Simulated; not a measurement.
**Is HfCuPt in the AlB2 type a stable metal?**

Question: is the lattice of HfCuPt in the AlB2 type stable, and if so, what are its coupling constant and resistivity?

Method: DFT PBE, scalar-relativistic, plane waves, PAW; PAW set soft_1.

The structure was built from a prototype and need not be the compound's stable phase.

### 1. The starting structure

Symmetry: P-6m2, No. 187, hexagonal system. Conventional cell: a = 3.784 Å, b = 3.784 Å, c = 3.973 Å, α = 90.00°, β = 90.00°, γ = 120.00°. Hf has 6 Pt at 2.95 Å and 6 Cu at 2.95 Å nearest. Nearest to Cu lie 3 Pt at 2.18 Å and 6 Hf at 2.95 Å. Nearest to Pt lie 3 Cu at 2.18 Å and 6 Hf at 2.95 Å. Farther neighbours are not listed.

### 2. Rough relaxation

Large forces or a large pressure at the start call for a first relaxation with loose thresholds.

Input file input.yaml:

```yaml
crystal:
  lattice:
    - [3.78396, 0.0, 0.0]
    - [-1.89198, 3.27701, 0.0]
    - [0.0, 0.0, 3.97316]
  atoms:
    - { symbol: Hf, position: [0.0, 0.0, 0.0] }
    - { symbol: Cu, position: [0.33333333, 0.66666667, 0.5] }
    - { symbol: Pt, position: [0.66666667, 0.33333333, 0.5] }
kpoints:
  mp_grid: { grid: [6, 6, 6] }
hamiltonian:
  xc: pbe
  pseudopotentials: { kind: paw, paw: { folder: soft_1 } }
scf:
  occupations: { method: gaussian, width: 0.1 }
output:
  forces: true
  stress: true
  eigenvalues: true
relax:
  adjacent_minimum: "off"
  f_tol: 0.05
  max_steps: 80
  cell: { stress_tol: 0.5 }
```

Command:

```
$ dft run input.yaml --threads 4 --pin off --max-ram 12288MiB --backend cpu --events-out ev --progress --plain --runs-dir out
```

Numbers of over 12 decimals in the logs are rounded to 6 here.

The program printed:

```text
The last accepted step is kept in <dir> (removed where the run ends without a failure and the disk answers)
Engine: dft, aarch64-unknown-linux-gnu
Pseudopotentials: kind: paw
Pseudopotential: Hf, paw, valence charge 26, recommended cutoff 420 eV (normal), soft_1/Hf.paw
Pseudopotential: Cu, paw, valence charge 19, recommended cutoff 420 eV (normal), soft_1/Cu.paw
Pseudopotential: Pt, paw, valence charge 18, recommended cutoff 420 eV (normal), soft_1/Pt.paw
Functional definition: PBE
  parameter kappa = 0.804
  parameter beta = 0.066725
  exchange = pbe_x(kappa = kappa, mu = beta*pi^2/3)
  correlation = pbe_c(beta = beta)
Crystal: 3 atoms, lattice volume = 49.267 Å³
Basis set: ecut = 420 eV, 961 PW (Γ), exchange–correlation on 54×54×54 points (8 copies of the dense FFT grid, shifted against one another)
Bands: 38, of which v1, the nominal top of the filled ones, is band 32 counted from 1 (31 counted from 0)
Symmetry: 12 space group operations
Space group: P-6m2 (ITA 187), of the structure as read, at distance tolerance 3.7e-5 Å
k-points: 28 of 216 (time reversal used)
Non-local potential: Hf, projectors of the file, l = 0: 3, l = 1: 2, l = 2: 2, l = 3: 3
Non-local potential: Cu, projectors of the file, l = 0: 3, l = 1: 2, l = 2: 3, l = 3: 1
Non-local potential: Pt, projectors of the file, l = 0: 3, l = 1: 2, l = 2: 2, l = 3: 1
PAW form: soft (Blöchl's): semilocal exchange-correlation on the pseudo side does not see the compensation charge
PAW one-centre angular grid: Hf, 590 points (default); XC on 64 Gauss nodes
PAW one-centre angular grid: Cu, 590 points (default); XC on 64 Gauss nodes
PAW one-centre angular grid: Pt, 590 points (default); XC on 64 Gauss nodes
Initial density: superposition of atomic densities (chi_scale 0.1, normalization cell, long waves kept (reshape's long-wave potential 0.00 eV rms))
Initial wavefunctions: pseudopotential atomic-orbital guess
Functional: x = pbe(κ = 0.804, μ = 0.219515), c = pbe(β = 0.066725)
SCF iter   1: F=—  HF=-34884.897249 eV  |F-HF|=—  |Δ(HF+E_count)|=         —  Δρ=5.76e-1  dr2=1.85e2  ethr=3.10e-3  ⟨swp⟩=4.8  Hψ=3413  notcnv=0
preconditioner: auto → Kerker (q_TF=auto, 2.842 Å⁻¹)  [metal: Δε(μ)=0.023 eV  Ē_g=11.152 eV  σ=0.100 eV  W_gap=0.13  n_scr=20 (ndim 8)  ℏωp=33.0 eV  f_vac=0.000  D(μ)=7.29/eV (n_scr^D=120)]
SCF iter   2: F=—  HF=-34875.458149 eV  |F-HF|=—  |Δ(HF+E_count)|=    9.44e0  Δρ=2.65e-1  dr2=4.43e1  ethr=3.10e-3  ⟨swp⟩=2.8  Hψ=2381  notcnv=0  defer=21
SCF iter   3: F=—  HF=-34872.341483 eV  |F-HF|=—  |Δ(HF+E_count)|=    3.12e0  Δρ=8.70e-2  dr2=5.44e0  ethr=3.10e-3  ⟨swp⟩=2.4  Hψ=1953  notcnv=0  defer=24
SCF iter   4: F=—  HF=-34871.848288 eV  |F-HF|=—  |Δ(HF+E_count)|=   4.93e-1  Δρ=4.33e-2  dr2=1.30e0  ethr=3.10e-3  ⟨swp⟩=2.1  Hψ=1930  notcnv=0  defer=28
SCF iter   5: F=—  HF=-34871.732002 eV  |F-HF|=—  |Δ(HF+E_count)|=   1.16e-1  Δρ=1.72e-2  dr2=3.28e-1  ethr=2.06e-3  ⟨swp⟩=2.0  Hψ=1807  notcnv=0  defer=30
SCF iter   6: F=—  HF=-34871.649924 eV  |F-HF|=—  |Δ(HF+E_count)|=   8.21e-2  Δρ=1.12e-2  dr2=8.75e-2  ethr=5.21e-4  ⟨swp⟩=2.0  Hψ=1920  notcnv=0  defer=30
SCF iter   7: F=—  HF=-34871.636233 eV  |F-HF|=—  |Δ(HF+E_count)|=   1.37e-2  Δρ=4.03e-3  dr2=7.64e-3  ethr=1.39e-4  ⟨swp⟩=1.8  Hψ=1093  notcnv=0  defer=30
SCF iter   8: F=—  HF=-34871.636042 eV  |F-HF|=—  |Δ(HF+E_count)|=   1.91e-4  Δρ=1.89e-3  dr2=1.64e-3  ethr=1.21e-5  ⟨swp⟩=2.0  Hψ=1404  notcnv=0  defer=30
SCF iter   9: F=—  HF=-34871.635888 eV  |F-HF|=—  |Δ(HF+E_count)|=   1.54e-4  Δρ=1.08e-3  dr2=4.84e-4  ethr=2.60e-6  ⟨swp⟩=2.6  Hψ=1707  notcnv=0  defer=30
SCF iter  10: F=—  HF=-34871.635863 eV  |F-HF|=—  |Δ(HF+E_count)|=   2.45e-5  Δρ=3.15e-4  dr2=5.16e-5  ethr=7.68e-7  ⟨swp⟩=1.3  Hψ=1048  notcnv=0  defer=30
SCF iter  11: F=—  HF=-34871.635878 eV  |F-HF|=—  |Δ(HF+E_count)|=   1.43e-5  Δρ=9.28e-5  dr2=2.71e-6  ethr=8.19e-8  ⟨swp⟩=2.1  Hψ=1636  notcnv=0  defer=30
SCF iter  12: F=—  HF=-34871.635877 eV  |F-HF|=—  |Δ(HF+E_count)|=   7.27e-7  Δρ=1.64e-5  dr2=1.88e-7  ethr=4.30e-9  ⟨swp⟩=2.1  Hψ=1671  notcnv=0  defer=30
SCF iter  13: F=-34871.635877 eV  HF=-34871.635877 eV  |F-HF|=4.02e-9  |Δ(HF+E_count)|=   5.36e-8  Δρ=4.77e-6  dr2=1.14e-8  ethr=1.59e-10  ⟨swp⟩=8.6  Hψ=4582  notcnv=0
SCF 1 converged in 13 iterations: F = -34871.635877 eV  dr2 = 1.14e-8
  greatest PAW one-centre occupation: 1.000 electrons in one spin orbital (limit 2), on the Pt atom at site 2 (counted from 0), in its partial waves of l = 0
relax step   1: F+E_penalty+E_count = -34871.63587691 eV  Δ(F+E_penalty+E_count) = +0.000e0 eV  max|allowed force component| = 1.893e-16 eV/Å  Δτ_max = 0.0000 Å  P = +26.634 GPa  Ω = 49.267 Å³  (13 SCF iters, dr2 threshold 1.00e-7 eV, accepted)
Crystal: 3 atoms, lattice volume = 53.101 Å³
Basis set: ecut = 420 eV, 1057 PW (Γ), exchange–correlation on 54×54×54 points (8 copies of the dense FFT grid, shifted against one another)
Initial density: handed on by an earlier stage of this run
Initial wavefunctions: those handed on with the density
iter 1 solved again at ethr=1.13e-3 eV; its pass at ethr=3.10e-3 eV (dr2=7.10e-1 eV) is discarded
SCF iter   1: F=—  HF=-34872.700106 eV  |F-HF|=—  |Δ(HF+E_count)|=         —  Δρ=3.08e-2  dr2=7.08e-1  ethr=1.13e-3  ⟨swp⟩=1.8  Hψ=6032  notcnv=0
preconditioner: auto → Kerker (q_TF=auto, 2.807 Å⁻¹)  [metal: Δε(μ)=0.026 eV  Ē_g=13.474 eV  σ=0.100 eV  W_gap=0.15  n_scr=20 (ndim 8)  ℏωp=34.2 eV  f_vac=0.000  D(μ)=3.82/eV (n_scr^D=40)]
SCF iter   2: F=—  HF=-34872.618812 eV  |F-HF|=—  |Δ(HF+E_count)|=   8.13e-2  Δρ=1.02e-2  dr2=1.43e-1  ethr=1.12e-3  ⟨swp⟩=3.0  Hψ=1877  notcnv=0
SCF iter   3: F=—  HF=-34872.593107 eV  |F-HF|=—  |Δ(HF+E_count)|=   2.57e-2  Δρ=5.28e-3  dr2=3.30e-2  ethr=2.28e-4  ⟨swp⟩=2.1  Hψ=1713  notcnv=0  defer=2
SCF iter   4: F=—  HF=-34872.589471 eV  |F-HF|=—  |Δ(HF+E_count)|=   3.64e-3  Δρ=1.85e-3  dr2=1.53e-3  ethr=5.24e-5  ⟨swp⟩=2.0  Hψ=1527  notcnv=0  defer=2
SCF iter   5: F=—  HF=-34872.590033 eV  |F-HF|=—  |Δ(HF+E_count)|=   5.62e-4  Δρ=1.69e-3  dr2=1.15e-3  ethr=2.43e-6  ⟨swp⟩=2.0  Hψ=1852  notcnv=0  defer=2
SCF iter   6: F=—  HF=-34872.589394 eV  |F-HF|=—  |Δ(HF+E_count)|=   6.39e-4  Δρ=5.11e-4  dr2=9.50e-5  ethr=1.82e-6  ⟨swp⟩=2.9  Hψ=1878  notcnv=0  defer=2
SCF iter   7: F=—  HF=-34872.589465 eV  |F-HF|=—  |Δ(HF+E_count)|=   7.08e-5  Δρ=1.85e-4  dr2=1.27e-5  ethr=1.51e-7  ⟨swp⟩=2.1  Hψ=1866  notcnv=0  defer=2
SCF iter   8: F=—  HF=-34872.589467 eV  |F-HF|=—  |Δ(HF+E_count)|=   1.39e-6  Δρ=5.73e-5  dr2=1.31e-6  ethr=2.02e-8  ⟨swp⟩=2.0  Hψ=1825  notcnv=0  defer=2
[...]
[... from here on, the SCF cycles and remarks between the steps are left out ...]
relax step   4: F+E_penalty+E_count = -34873.40267911 eV  Δ(F+E_penalty+E_count) = -3.396e-1 eV  max|allowed force component| = 1.604e-16 eV/Å  Δτ_max = 0.0000 Å  P = +1.121 GPa  Ω = 52.028 Å³  energy of the carried Pulay correction = -2.064e-3 eV  (9 SCF iters, dr2 threshold 3.00e-7 eV, accepted)
relax step   5: F+E_penalty+E_count = -34873.62478377 eV  Δ(F+E_penalty+E_count) = -2.221e-1 eV  max|allowed force component| = 8.635e-17 eV/Å  Δτ_max = 0.0000 Å  P = +0.819 GPa  Ω = 50.935 Å³  energy of the carried Pulay correction = -1.580e-3 eV  (9 SCF iters, dr2 threshold 3.00e-7 eV, accepted)
relax step   6: F+E_penalty+E_count = -34873.75952695 eV  Δ(F+E_penalty+E_count) = -1.347e-1 eV  max|allowed force component| = 1.110e-16 eV/Å  Δτ_max = 0.0000 Å  P = +1.169 GPa  Ω = 49.692 Å³  energy of the carried Pulay correction = -9.889e-4 eV  (9 SCF iters, dr2 threshold 3.00e-7 eV, accepted)
relax step   7: F+E_penalty+E_count = -34873.79907616 eV  Δ(F+E_penalty+E_count) = -3.955e-2 eV  max|allowed force component| = 8.327e-17 eV/Å  Δτ_max = 0.0000 Å  P = +0.772 GPa  Ω = 48.909 Å³  energy of the carried Pulay correction = -6.271e-4 eV  (9 SCF iters, dr2 threshold 3.00e-7 eV, accepted)
relax step   8: F+E_penalty+E_count = -34873.80952005 eV  Δ(F+E_penalty+E_count) = -1.044e-2 eV  max|allowed force component| = 1.384e-16 eV/Å  Δτ_max = 0.0000 Å  P = -0.422 GPa  Ω = 48.628 Å³  energy of the carried Pulay correction = -5.261e-4 eV  (8 SCF iters, dr2 threshold 3.00e-7 eV, accepted)
relax step   9: F+E_penalty+E_count = -34873.85828515 eV  Δ(F+E_penalty+E_count) = -4.877e-2 eV  max|allowed force component| = 1.380e-16 eV/Å  Δτ_max = 0.0000 Å  P = +1.318 GPa  Ω = 48.628 Å³  stress off target by 2.16e0 GPa  SCF on the basis re-selected at this cell (its energy is not comparable with the rows above)  (9 SCF iters)
relax step  10: F+E_penalty+E_count = -34873.84793192 eV  Δ(F+E_penalty+E_count) = +1.035e-2 eV  max|allowed force component| = 1.881e-16 eV/Å  Δτ_max = 0.0000 Å  P = +1.867 GPa  Ω = 48.181 Å³  energy of the carried Pulay correction = +1.984e-4 eV  (9 SCF iters, dr2 threshold 3.00e-7 eV, rejected (line search))
relax step  11: F+E_penalty+E_count = -34873.85889268 eV  Δ(F+E_penalty+E_count) = -6.075e-4 eV  max|allowed force component| = 5.551e-17 eV/Å  Δτ_max = 0.0000 Å  P = -2.130 GPa  Ω = 49.551 Å³  energy of the carried Pulay correction = -4.514e-4 eV  (11 SCF iters, accepted)
relax step  12: F+E_penalty+E_count = -34873.86395128 eV  Δ(F+E_penalty+E_count) = -5.059e-3 eV  max|allowed force component| = 1.172e-16 eV/Å  Δτ_max = 0.0000 Å  P = +0.235 GPa  Ω = 48.773 Å³  energy of the carried Pulay correction = -8.038e-5 eV  (8 SCF iters, dr2 threshold 3.00e-7 eV, accepted)
relax step  13: F+E_penalty+E_count = -34873.86413246 eV  Δ(F+E_penalty+E_count) = -1.812e-4 eV  max|allowed force component| = 1.110e-16 eV/Å  Δτ_max = 0.0000 Å  P = -0.014 GPa  Ω = 48.870 Å³  energy of the carried Pulay correction = -1.259e-4 eV  (6 SCF iters, dr2 threshold 3.00e-7 eV, accepted)
iter 1 solved again at ethr=2.16e-8 eV; its pass at ethr=3.10e-3 eV (dr2=1.36e-5 eV) is discarded
SCF iter   1: F=—  HF=-34873.863431 eV  |F-HF|=—  |Δ(HF+E_count)|=         —  Δρ=7.80e-4  dr2=6.40e-6  ethr=2.16e-8  ⟨swp⟩=3.6  Hψ=6912  notcnv=0
preconditioner: auto → Kerker (q_TF=auto, 2.846 Å⁻¹)  [metal: Δε(μ)=0.022 eV  Ē_g=13.597 eV  σ=0.100 eV  W_gap=0.12  n_scr=26 (ndim 8)  ℏωp=35.6 eV  f_vac=0.000  D(μ)=2.97/eV (n_scr^D=32)]
SCF iter   2: F=—  HF=-34873.864058 eV  |F-HF|=—  |Δ(HF+E_count)|=   6.27e-4  Δρ=3.97e-4  dr2=1.67e-6  ethr=1.02e-8  ⟨swp⟩=1.0  Hψ=1073  notcnv=0
SCF iter   3: F=—  HF=-34873.864267 eV  |F-HF|=—  |Δ(HF+E_count)|=   2.09e-4  Δρ=7.06e-6  dr2=1.70e-8  ethr=2.64e-9  ⟨swp⟩=1.9  Hψ=1438  notcnv=0
SCF iter   4: F=—  HF=-34873.864267 eV  |F-HF|=—  |Δ(HF+E_count)|=   3.20e-8  Δρ=4.72e-6  dr2=7.72e-9  ethr=2.71e-11  ⟨swp⟩=2.6  Hψ=1953  notcnv=0
iter 5 did not close the SCF: its close was put off for the readings that it lacked (scf_convergence_deferred on its scf_iter line)
SCF iter   5: F=-34873.864267 eV  HF=-34873.864267 eV  |F-HF|=1.75e-10  |Δ(HF+E_count)|=   7.60e-9  Δρ=1.45e-6  dr2=7.63e-10  ethr=1.23e-11  ⟨swp⟩=2.0  Hψ=1602  notcnv=0
SCF iter   6: F=-34873.864267 eV  HF=-34873.864267 eV  |F-HF|=1.16e-10  |Δ(HF+E_count)|=   1.12e-9  Δρ=1.10e-6  dr2=3.14e-10  ethr=1.21e-12  ⟨swp⟩=3.4  Hψ=4205  notcnv=0
SCF 14 converged in 6 iterations: F = -34873.864267 eV  dr2 = 3.14e-10
relax step  14: F+E_penalty+E_count = -34873.86426701 eV  Δ(F+E_penalty+E_count) = -1.346e-4 eV  max|allowed force component| = 1.172e-16 eV/Å  Δτ_max = 0.0000 Å  P = -0.017 GPa  Ω = 48.870 Å³  stress off target by 3.85e-2 GPa  SCF on the basis re-selected at this cell (its energy is not comparable with the rows above)  (6 SCF iters)
basis re-selected at this cell: Δ(F+E_penalty+E_count) = -1.346e-4 eV, ΔP = -0.002 GPa vs the last step (what re-selecting the basis moved, of the pressure what is left beyond the Pulay correction that the steps carried, after the strain that the cell walked since its last selection, with what the two solves' SCF thresholds leave and, on support functions, any second-order correction that the steps lacked; it is no m [...]
SCF converged after 6 iterations
Free energy (F): -34873.864267 eV
Harris-Foulkes:  -34873.864267 eV  (|F-HF|=1.16e-10)
Internal energy: -34873.849400 eV  (E = F + TS)
E sigma→0 (E₀):  -34873.856834 eV
Entropy (-TS):   -0.014867 eV (-4.956 meV/atom)
Fermi energy:    19.450043 eV
--- Per-component energies (eV) ---
  E_band       = -489.776302
  E_kinetic    = 1266.481608
  E_local      = -12287.488289  (includes V_loc(G=0)·N_el)
  E_nonlocal   = 1150.667262
  E_hartree    = 5557.247928
  E_xc         = -568.656018
  E_vxc        = -616.331713  (∫ρ·V_xc dr)
  E_paw        = -18995.428337  (= ΣΔE_a)
  E_vpaw       = -1117.604889  (= ΣTr[D̂ρ^β])
  E_aug_tail   = 0.001956  (compensation charges beyond the density's cutoff)
  E_ewald      = -10996.675510
  E_smearing   = -0.014867  (= −TS)
  E_closure    = 0.000000  (closes the sum)
  Σ components = -34873.864267   (vs F -34873.864267, Δ=0.00e0)
--- Forces (eV/Å), atoms counted from 1 ---
  atom   1  Hf     0.00000000    -0.00000000     0.00000000
  atom   2  Cu    -0.00000000     0.00000000    -0.00000000
  atom   3  Pt    -0.00000000     0.00000000    -0.00000000
  max |Σ_I F_I| component: 1.02e-16 eV/Å
--- Stress (GPa, compression-positive) ---
       -0.005750       0.000000      -0.000000
        0.000000      -0.005750      -0.000000
       -0.000000      -0.000000      -0.038500
  P = ⅓ Tr σ = -0.0167 GPa (-0.167 kbar)
--- Band table (eV; the first three rows and the last of 28) ---
  k-point 0: bands = [... 28 lower, 17.5921, 17.5921, 18.6499, 18.8300, 18.8300, 24.1607, 24.4106, 24.4106, ... 2 higher]
  k-point 1: bands = [... 28 lower, 17.2809, 17.2809, 19.7004, 19.9181, 19.9181, 23.1223, 23.1223, 24.3026, ... 2 higher]
  k-point 2: bands = [... 28 lower, 16.9826, 17.5718, 21.0894, 21.4654, 21.4654, 22.2841, 22.2841, 24.8447, ... 2 higher]
  k-point 27: bands = [... 28 lower, 18.1819, 18.2005, 19.5829, 19.7438, 20.0852, 21.0991, 23.7499, 24.4386, ... 2 higher]
--- Relaxed structure (12 steps of the walk, 11 accepted, 2 SCFs on fresh bases) ---
  F+E_penalty+E_count = -34873.86426701 eV   max|allowed force component| = 1.172e-16 eV/Å   (the final SCF, on the basis selected at the relaxed cell)
  cell:  # Å, volume = 48.8697 Å³
    - [4.439317, 7.275895650776336e-17, 0]
    - [-2.219659, 3.844561, 0]
    - [0, 0, 2.863363]
  atoms:
    - { symbol: Hf, position: [0, 0, 0.0] }
    - { symbol: Cu, position: [0.333333, 0.666667, 0.5] }
    - { symbol: Pt, position: [0.666667, 0.333333, 0.5] }
```

Elapsed: 23 s, on 4 threads of Arm Neoverse V2, shared host; peak memory 0.39 GiB; 85 s of CPU time.

Step by step:

| step | energy less that of the first step (eV) | largest force component (eV/Å) | pressure (GPa) | volume (Å³) |
| --- | --- | --- | --- | --- |
| 1 | 0.0000 | 0.0000 | 26.63 | 49.27 |
| 2 | -0.9536 | 0.0000 | 5.61 | 53.10 |
| 3 | -1.4272 | 0.0000 | 2.21 | 52.84 |
| 4 | -1.7668 | 0.0000 | 1.12 | 52.03 |
| 5 | -1.9889 | 0.0000 | 0.82 | 50.93 |
| 6 | -2.1237 | 0.0000 | 1.17 | 49.69 |
| 7 | -2.1632 | 0.0000 | 0.77 | 48.91 |
| 8 | -2.1736 | 0.0000 | -0.42 | 48.63 |
| 9* | -2.2224 | 0.0000 | 1.32 | 48.63 |
| 10 | -2.2121 | 0.0000 | 1.87 | 48.18 |
| 11 | -2.2230 | 0.0000 | -2.13 | 49.55 |
| 12 | -2.2281 | 0.0000 | 0.24 | 48.77 |
| 13 | -2.2283 | 0.0000 | -0.01 | 48.87 |
| 14* | -2.2284 | 0.0000 | -0.02 | 48.87 |

Relaxation steps marked * repeat the geometry before them on a plane-wave basis chosen anew for their cell, so energy and pressure can jump there. Relaxation step 10 was tried and not accepted.

Forces are held to the 12 operations that the run works with; a distortion that breaks them can't arise in this run.

| cell as run | before | after | change |
| --- | --- | --- | --- |
| a (Å) | 3.784 | 4.439 | +17.3 % |
| b (Å) | 3.784 | 4.439 | +17.3 % |
| c (Å) | 3.973 | 2.863 | -27.9 % |
| volume (Å³/atom) | 16.42 | 16.29 | -0.8 % |

Final coordinates:

```cif
data_structure
_symmetry_space_group_name_H-M 'P 1'
_symmetry_Int_Tables_number 1
_cell_length_a 4.4393
_cell_length_b 4.4393
_cell_length_c 2.8634
_cell_angle_alpha 90.000
_cell_angle_beta 90.000
_cell_angle_gamma 120.000
_cell_volume 48.87
loop_
_atom_site_label
_atom_site_type_symbol
_atom_site_fract_x
_atom_site_fract_y
_atom_site_fract_z
_atom_site_occupancy
Hf1 Hf 0.00000 0.00000 0.00000 1
Cu2 Cu 0.33333 0.66667 0.50000 1
Pt3 Pt 0.66667 0.33333 0.50000 1
```

Numbers from this step:

| Item | Value |
| --- | --- |
| pressure | -0.01667 GPa |
| volume per atom | 16.29 Å³/atom |
| metallic on mesh | yes |
| gap on the k-mesh | 0 eV |

The largest force is now zero by symmetry and the largest stress component 0.038 GPa.

### 3. Relaxation

Lattice constant and positions set the bands and the force constants, so the cell is relaxed first.

input.yaml, the sections that differ from step 2:

```yaml
crystal:
  lattice:
    - [4.4393170245, 0.0, 0.0]
    - [-2.2196585122, 3.8445613186, 0.0]
    - [0.0, 0.0, 2.8633627768]
  atoms:
    - { symbol: Hf, position: [0.0, 0.0, 0.0] }
    - { symbol: Cu, position: [0.3333333333, 0.6666666667, 0.5] }
    - { symbol: Pt, position: [0.6666666667, 0.3333333333, 0.5] }
kpoints:
  mp_grid: { grid: [9, 9, 10] }
relax:
  adjacent_minimum: "off"
  f_tol: 0.005
  max_steps: 80
  cell: { stress_tol: 0.05 }
# hamiltonian, scf, output: as in step 2
```

The program printed:

```text
[the first part of the log is left out]
  E_vxc        = -616.174593  (∫ρ·V_xc dr)
  E_paw        = -18995.505794  (= ΣΔE_a)
  E_vpaw       = -1117.725671  (= ΣTr[D̂ρ^β])
  E_aug_tail   = 0.002038  (compensation charges beyond the density's cutoff)
  E_ewald      = -10980.449290
  E_smearing   = -0.011676  (= −TS)
  E_closure    = 0.000000  (closes the sum)
  Σ components = -34873.890736   (vs F -34873.890736, Δ=0.00e0)
[...]
--- Stress (GPa, compression-positive) ---
       -0.001650      -0.000000       0.000000
       -0.000000      -0.001650       0.000000
        0.000000       0.000000      -0.010256
  P = ⅓ Tr σ = -0.0045 GPa (-0.045 kbar)
--- Band table (eV; the first three rows and the last of 72) ---
[...]
--- Relaxed structure (4 steps of the walk, 4 accepted, 1 SCFs on fresh bases) ---
[...]
cell:  # Å, volume = 49.0562 Å³
    - [4.414407, -2.8705607875006684e-11, 0.0]
    - [-2.207204, 3.822989, 0.0]
    - [0.0, 0.0, 2.906825]
  atoms:
    - { symbol: Hf, position: [0, 0, 0.0] }
    - { symbol: Cu, position: [0.333333, 0.666667, 0.5] }
    - { symbol: Pt, position: [0.666667, 0.333333, 0.5] }
```

The job ended after 20 s (4 threads; peak memory 0.46 GiB).

The steps of the relaxation:

| step | energy less that of the first step (eV) | largest force component (eV/Å) | pressure (GPa) | volume (Å³) |
| --- | --- | --- | --- | --- |
| 1 | 0.0000 | 0.0000 | 0.15 | 48.87 |
| 2 | -0.0061 | 0.0000 | -0.77 | 49.32 |
| 3 | -0.0068 | 0.0000 | 0.64 | 48.88 |
| 4 | -0.0071 | 0.0000 | 0.00 | 49.06 |
| 5 | -0.0072 | 0.0000 | 0.00 | 49.06 |

The log counts 1 steps on a newly chosen plane-wave basis, not all of them marked here; energy and pressure can jump at such steps.

| conventional cell, symmetrised | before | after | change |
| --- | --- | --- | --- |
| a (Å) | 4.439 | 4.414 | -0.6 % |
| b (Å) | 4.439 | 4.414 | -0.6 % |
| c (Å) | 2.863 | 2.907 | +1.5 % |
| volume (Å³/atom) | 16.29 | 16.35 | +0.4 % |

Final coordinates:

```
Hf Cu Pt
1.0
     4.41441    0.00000    0.00000
    -2.20720    3.82299    0.00000
     0.00000    0.00000    2.90683
Hf Cu Pt
1 1 1
Direct
  0.00000 0.00000 0.00000
  0.33333 0.66667 0.50000
  0.66667 0.33333 0.50000
```

Numbers from this step:

* pressure: -0.004519 GPa
* volume per atom: 16.35 Å³/atom

The largest force is now zero by symmetry and the largest stress component 0.010 GPa.

(Part 1 of 3 ends here.)

[Logs are printed without paths, hosts, clocks, repeated set-up lines and the standing remarks that a program may print on its own settings, such as how far it seeks lower states.]

[Hosts, paths, dates, database ids (printed as entryN), source tags and the programs' standing remarks are cut or masked in the printed files.]
